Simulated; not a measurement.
Records of electronic-structure calculations.

**The stack of 1T-ZrS2 under 1T-TiSeTe, shifted by two thirds of the diagonal between two gates**

The cell holds 6 atoms: 2 S, 1 Zr, 1 Te, 1 Ti and 1 Se. Its edges and angles: a = 3.614 Å, b = 3.614 Å, c = 49.631 Å, α = 90.0°, β = 90.0°, γ = 120.0°. Regions: layer 1: 1T-ZrS2, 3 atoms (2 S and 1 Zr); layer 2: 1T-TiSeTe, 3 atoms (1 Te, 1 Ti and 1 Se). Vacuum lies along c.

| Property | Result |
| --- | --- |
| method | plane-wave DFT, PBE-D3(BJ), built-in PAW (and 1 further level or step) |
| program | unnamed code |
| settings of one run | cutoff 420 eV, 24×24×1 k-mesh, Fermi-Dirac occupations, smearing width 0.02585 eV, 2 layers, gates two, opposite, displacement field 0, distance from the layer to a gate 4.5 Å |
| cost | 9 runs, 12 min in all on 4 threads of Arm Neoverse V1, shared host (the runs of this entry) |
| notes | The main runs have no spin polarisation; a magnetic state could lie lower and would change these results. Spin-orbit coupling is left out, which matters for the bands of elements this heavy. |
| gap with uncharged gates | none |
| electrostatic distance between the gates | 7.21 Å |
| geometric distance between the gates | 18.8 Å |
| gap at 3.62 V/nm | none |

The stack has no gap, with or without a field of 3.6 V/nm. The layers screen the field: the voltage is that of a vacuum gap 11.6 Å narrower than the real distance.

[Hosts, paths, dates, database ids (printed as entryN), source tags and the programs' standing remarks are cut or masked in the printed files.]

[Maps of the electrostatic potential energy from the program leave out the sawtooth potential of an applied field or a dipole correction, so their vacuum need not be flat; planar profiles and work functions include it.]
